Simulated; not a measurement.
# Relaxing antifluorite-type Li2O, size series (324 atoms)

Aim: bring antifluorite-type Li2O, size series (324 atoms) to a nearby minimum of the energy and see what moves.

Main program and level: unnamed code; Kohn-Sham DFT, LDA, PAW (set soft_2), plane waves.

## 1. Starting point

The cell holds 324 atoms: 108 O and 216 Li. Cell: a = 13.830 Å, b = 13.830 Å, c = 13.830 Å, α = 90.0°, β = 90.0°, γ = 90.0°. It derives from Li2O (fluorite-type), repeated 3×3×3. Antifluorite-type Li2O (a = 4.61 Å), 3 x 3 x 3 conventional cells; every coordinate displaced by a Gaussian of 0.03 Å.

Limits known from the start: The Brillouin zone is sampled at Γ only, in a cell whose shortest periodic width is 14 Å.

## 2. Single point at the start

The forces at the start show how far the geometry lies from a minimum of this functional.

input.yaml reads:

```yaml
crystal:
  lattice:
    - [13.83, 0.0, 0.0]
    - [0.0, 13.83, 0.0]
    - [0.0, 0.0, 13.83]
  atoms:
    - { symbol: O, position: [0.99782, 0.00239, 0.00189] }
    - { symbol: Li, position: [0.08221, 0.08501, 0.08694] }
    - { symbol: Li, position: [0.25275, 0.25072, 0.24948] }
    - { symbol: O, position: [0.00139, 0.16356, 0.16629] }
    [... 314 atom lines left out ...]
    - { symbol: O, position: [0.83454, 0.66682, 0.83212] }
    - { symbol: Li, position: [0.91851, 0.75079, 0.91549] }
    - { symbol: Li, position: [0.74649, 0.9173, 0.75227] }
    - { symbol: O, position: [0.83243, 0.83439, 0.66754] }
    - { symbol: Li, position: [0.92039, 0.91659, 0.75272] }
    - { symbol: Li, position: [0.75334, 0.75, 0.91626] }
kpoints:
  mp_grid: { grid: [1, 1, 1] }
hamiltonian:
  xc: lda
scf:
  occupations: { method: gaussian, width: 0.025 }
output:
  forces: true
  stress: true
  populations: intrinsic
  dos:
    method: { smearing: { sigma: 0.15 } }
    de: 0.1
    projected: { site_lists: { Li: [Li], O: [O] } }
  eigenvalues: true
```

Started as:

```sh
$ dft run input.yaml --threads 4 --pin off --max-ram 8192MiB --backend cpu --events-out ev --progress --plain --runs-dir out
```

Wall time 3.5 min (4 threads of Arm Neoverse V1, shared host); peak memory 4.7 GiB.

The program notes that it cut back its work space to fit the memory limit.

Numbers from this run:

```
free energy                                      : -103880.7379 eV
free energy per atom                             : -320.6196 eV/atom
SCF cycles                                       : 9
pressure                                         : -5.89 GPa
r.m.s. force component                           : 0.224 eV/Å
longest force                                    : 1.049 eV/Å
Fermi energy                                     : 5.004 eV
gap (highest filled to lowest empty level) : 4.716 eV
```

The r.m.s. force component of 0.22 eV/Å and the pressure of -5.9 GPa set the starting point.

Length of the force by element:

| element | coordination | atoms | mean length of the force (eV/Å) | spread | least | most |
| --- | --- | --- | --- | --- | --- | --- |
| Li | all | 216 | 0.322 | 0.141 | 0.0451 | 0.708 |
| O | all | 108 | 0.409 | 0.192 | 0.101 | 1.05 |

## 3. Relaxation

The atoms are relaxed in the fixed cell, aiming at the force tolerance of the input.

input.yaml, the sections that differ from step 2:

```yaml
output:
  forces: true
relax:
  f_tol: 0.05
  max_steps: 72
# crystal, kpoints, hamiltonian, scf: as in step 2
```

Wall time 5.1 min (4 threads); peak memory 4.8 GiB.

Step by step:

| step | energy less that of the first step (eV) | largest force component (eV/Å) |
| --- | --- | --- |
| 1 | 0.0000 | 0.9242 |
| 2 | -1.6991 | 0.4755 |
| 3 | -2.7268 | 0.0074 |
| 4 | -2.7268 | 0.0073 |

The atoms that moved most (Å):

| atom | dx | dy | dz | length |
| --- | --- | --- | --- | --- |
| Li269 | -0.127 | 0.024 | 0.001 | 0.129 |
| Li8 | 0.080 | 0.089 | -0.019 | 0.121 |
| Li239 | 0.059 | 0.057 | 0.054 | 0.098 |
| Li279 | 0.007 | 0.095 | -0.020 | 0.097 |
| Li212 | 0.053 | -0.053 | 0.061 | 0.097 |
| O100 | 0.016 | 0.091 | -0.020 | 0.095 |
| Li254 | -0.032 | 0.076 | 0.032 | 0.088 |
| Li155 | -0.043 | -0.057 | 0.051 | 0.088 |

The relaxation changed the energy by -8.42 meV/atom, and atoms moved by 0.05 Å r.m.s., 0.13 Å at most.

## 4. Structure statistics after relaxation

Bonds before and after, by the cutoffs listed below:

| pair | bonds before | bonds after | mean before (Å) | mean after (Å) | spread before (Å) | spread after (Å) |
| --- | --- | --- | --- | --- | --- | --- |
| Li-O | 864 | 864 | 1.997 | 1.996 | 0.041 | 0.001 |

Density 2.03 g/cm³, 8.164 Å³ an atom.

g(r), total and by pair (bins of 0.2 Å):

| r (Å) | total | Li-Li | Li-O | O-O |
| --- | --- | --- | --- | --- |
| 1.90 | 4.42 | 0.00 | 9.95 | 0.00 |
| 2.10 | 0.01 | 0.00 | 0.03 | 0.00 |
| 2.30 | 2.40 | 5.40 | 0.00 | 0.00 |
| 2.50 | 0.00 | 0.00 | 0.00 | 0.00 |
| 2.70 | 0.00 | 0.00 | 0.00 | 0.00 |
| 2.90 | 0.00 | 0.00 | 0.00 | 0.00 |
| 3.10 | 0.00 | 0.00 | 0.00 | 0.00 |
| 3.30 | 3.63 | 5.45 | 0.00 | 10.90 |
| 3.50 | 0.00 | 0.00 | 0.00 | 0.00 |
| 3.70 | 0.00 | 0.00 | 0.00 | 0.00 |
| 3.90 | 4.64 | 2.46 | 8.00 | 0.00 |
| 4.10 | 0.00 | 0.00 | 0.00 | 0.00 |
| 4.30 | 0.00 | 0.00 | 0.00 | 0.00 |
| 4.50 | 0.00 | 0.00 | 0.00 | 0.00 |
| 4.70 | 0.91 | 1.36 | 0.00 | 2.73 |
| 4.90 | 0.00 | 0.00 | 0.00 | 0.00 |
| 5.10 | 4.00 | 4.37 | 4.63 | 0.00 |
| 5.30 | 0.00 | 0.00 | 0.00 | 0.00 |
| 5.50 | 0.00 | 0.00 | 0.00 | 0.00 |
| 5.70 | 2.46 | 3.69 | 0.00 | 7.40 |
| 5.90 | 1.94 | 0.00 | 4.37 | 0.00 |
| 6.10 | 0.00 | 0.00 | 0.00 | 0.00 |
| 6.30 | 0.00 | 0.00 | 0.00 | 0.00 |
| 6.50 | 0.92 | 1.38 | 0.00 | 2.75 |
| 6.70 | 0.00 | 0.00 | 0.00 | 0.00 |
| 6.90 | 3.58 | 3.05 | 5.00 | 0.00 |
| 7.10 | 0.00 | 0.00 | 0.00 | 0.00 |
| 7.30 | 1.48 | 2.21 | 0.00 | 4.42 |

Bonds by pair of elements; cutoffs follow the first minimum of g(r), held within bounds set by covalent radii, and pairs that aren't listed don't count as bonded:

| pair A-B | cutoff (Å) | bonds | mean length (Å) | spread (Å) | shortest (Å) | B about A | A about B |
| --- | --- | --- | --- | --- | --- | --- | --- |
| Li-O | 2.38 | 864 | 2.00 | 0.001 | 1.99 | 4 | 8 |

How many atoms have how many bonded neighbours:

| element | mean | 4 | 8 |
| --- | --- | --- | --- |
| Li | 4 | 216 | 0 |
| O | 8 | 0 | 108 |

Bond angles, per cent of each kind in bins of 5°:

| angle (°) | Li-O-Li | O-Li-O |
| --- | --- | --- |
| 70–75 | 42.9 | 0.0 |
| 75–80 | 0.0 | 0.0 |
| 80–85 | 0.0 | 0.0 |
| 85–90 | 0.0 | 0.0 |
| 90–95 | 0.0 | 0.0 |
| 95–100 | 0.0 | 0.0 |
| 100–105 | 0.0 | 0.0 |
| 105–110 | 42.9 | 100.0 |
| 110–115 | 0.0 | 0.0 |
| 115–120 | 0.0 | 0.0 |
| 120–125 | 0.0 | 0.0 |
| 125–130 | 0.0 | 0.0 |
| 130–135 | 0.0 | 0.0 |
| 135–140 | 0.0 | 0.0 |
| 140–145 | 0.0 | 0.0 |
| 145–150 | 0.0 | 0.0 |
| 150–155 | 0.0 | 0.0 |
| 155–160 | 0.0 | 0.0 |
| 160–165 | 0.0 | 0.0 |
| 165–170 | 0.0 | 0.0 |
| 170–175 | 0.0 | 0.0 |
| 175–180 | 14.3 | 0.0 |

Bond angles (no mean is given where the spread exceeds 20°):

| angle | count | mean (°) | spread (°) |
| --- | --- | --- | --- |
| Li-O-Li | 3024 | - | - |
| O-Li-O | 1296 | 110 | 0.1 |

Counting bonds as in the table, all Li atoms have 4 and all O atoms have 8 bonded neighbours.

## 5. Single point at the relaxed geometry

One more single point at the end of the walk gives the fuller output and checks the residual forces.

input.yaml reads:

```yaml
crystal:
  lattice:
    - [13.83, 0.0, 0.0]
    - [0.0, 13.83, 0.0]
    - [0.0, 0.0, 13.83]
  atoms:
    - { symbol: O, position: [4.0e-05, 0.99977, 0.99999] }
    - { symbol: Li, position: [0.08342, 0.08312, 0.0833] }
    - { symbol: Li, position: [0.25017, 0.24967, 0.24981] }
    - { symbol: O, position: [3.0e-05, 0.16643, 0.16655] }
    [... 314 atom lines left out ...]
    - { symbol: O, position: [0.83336, 0.66642, 0.83329] }
    - { symbol: Li, position: [0.91663, 0.74969, 0.91676] }
    - { symbol: Li, position: [0.74996, 0.91657, 0.74992] }
    - { symbol: O, position: [0.8333, 0.83311, 0.66667] }
    - { symbol: Li, position: [0.91671, 0.9164, 0.75013] }
    - { symbol: Li, position: [0.74995, 0.7498, 0.9166] }
kpoints:
  mp_grid: { grid: [1, 1, 1] }
hamiltonian:
  xc: lda
scf:
  occupations: { method: gaussian, width: 0.025 }
output:
  forces: true
  stress: true
  populations: intrinsic
  dos:
    method: { smearing: { sigma: 0.08 } }
    de: 0.1
    projected: { site_lists: { Li: [Li], O: [O] } }
  eigenvalues: true
  write_density: true
  write_potential: true
  volumetric_format: npy
```

Wall time 3.4 min (4 threads); peak memory 4.7 GiB.

Read from the output:

| Property | Result |
| --- | --- |
| free energy | -103883.4647 eV |
| free energy per atom | -320.6280 eV/atom |
| SCF cycles | 7 |
| pressure | -6.191 GPa |
| r.m.s. force component | 0.00223 eV/Å |
| longest force | 0.01059 eV/Å |
| Fermi energy | 5.006 eV |
| gap (highest filled to lowest empty level) | 4.823 eV |

Intrinsic-atomic-orbital charges by element:

| element | coordination | atoms | mean charge (e) | spread | least | most |
| --- | --- | --- | --- | --- | --- | --- |
| Li | all | 216 | 0.712 | 0 | 0.712 | 0.712 |
| O | all | 108 | -1.42 | 0 | -1.42 | -1.42 |

States in the cell by windows of 1 eV, zero at the Fermi level; the larger projections on atomic orbitals stand beside the total:

| from (eV) | to (eV) | total | O p | Li s | O s |
| --- | --- | --- | --- | --- | --- |
| -18 | -17 | 216.0 | 0.0 | 24.0 | 191.0 |
| -17 | -6 | 0.0 | 0.0 | 0.0 | 0.0 |
| -6 | -5 | 14.8 | 11.7 | 2.9 | 0.0 |
| -5 | -4 | 158.3 | 130.8 | 20.5 | 1.1 |
| -4 | -3 | 384.3 | 355.4 | 18.3 | 1.3 |
| -3 | -2 | 90.6 | 88.2 | 0.3 | 0.1 |
| -2 | 2 | 0.0 | 0.0 | 0.0 | 0.0 |
| 2 | 3 | 8.0 | 0.0 | 1.3 | 0.7 |
| 3 | 4 | 47.2 | 3.8 | 12.7 | 4.0 |
| 4 | 5 | 97.9 | 12.2 | 38.6 | 7.2 |

The curve was stored every 0.10 eV, coarse against its broadening of 0.08 eV, so these counts are rough.

The stored curve holds about 864 of the 1296 electrons; the rest, give or take the few that broadening carries across the Fermi level, lie in deeper levels below its range.

The levels nearest the highest filled one (over half full), pooled over k-points and spins:

| level less the highest filled one (eV) | occupation |
| --- | --- |
| -0.178 | 2 |
| -0.178 | 2 |
| -0.177 | 2 |
| 0 | 2 |
| 0 | 2 |
| 0 | 2 |
| 4.82 | 0 |
| 4.82 | 0 |
| 4.82 | 0 |
| 5.29 | 0 |
| 5.59 | 0 |
| 5.59 | 0 |

Mean intrinsic-atomic-orbital charges: Li +0.71, O -1.42 e.

## 6. What came out

```json
{
 "energy change in the relaxation": "-8.416 meV/atom",
 "r.m.s. displacement": "0.05 Å",
 "largest displacement": "0.129 Å",
 "free energy per atom": "-320.6280 eV/atom",
 "density": "2.026 g/cm³",
 "pressure": "-6.191 GPa",
 "r.m.s. force component": "0.00223 eV/Å",
 "gap (highest filled to lowest empty level)": "4.823 eV",
 "wall time of the 3 DFT runs": "12 min"
}
```

Relaxation lowers the energy by 8.42 meV/atom and moves atoms by 0.05 Å r.m.s.; the r.m.s. force component goes from 0.22 to 0.0022 eV/Å, the pressure goes from -5.9 to -6.2 GPa, and the gap from 4.72 to 4.82 eV. By the final cutoffs no bond was broken or made. The r.m.s. move is of the size of the random displacements put into the start (0.052 Å r.m.s. in three dimensions). From the first step to the last the energy fell by 2.727 eV, and the largest move was 0.13 Å (Li269). The Li-O bonds go from 1.997 Å (spread 0.041) to 1.996 Å (spread 0.001). Counting bonds as in the table, all Li atoms have 4 and all O atoms have 8 bonded neighbours. Between filled and empty levels lie 4.82 eV at Γ alone; the mesh holds the band edges only if they fold onto it, so the gap at this level can be narrower or closed, while local or semilocal functionals tend to narrow gaps against experiment.

**Limits.** The pressure of -6.2 GPa shows the cell to be stretched for this functional.

[Logs are printed without paths, hosts, clocks, repeated set-up lines and the standing remarks that a program may print on its own settings, such as how far it seeks lower states.]

[Hosts, paths, dates, database ids (printed as entryN), source tags and the programs' standing remarks are cut or masked in the printed files.]
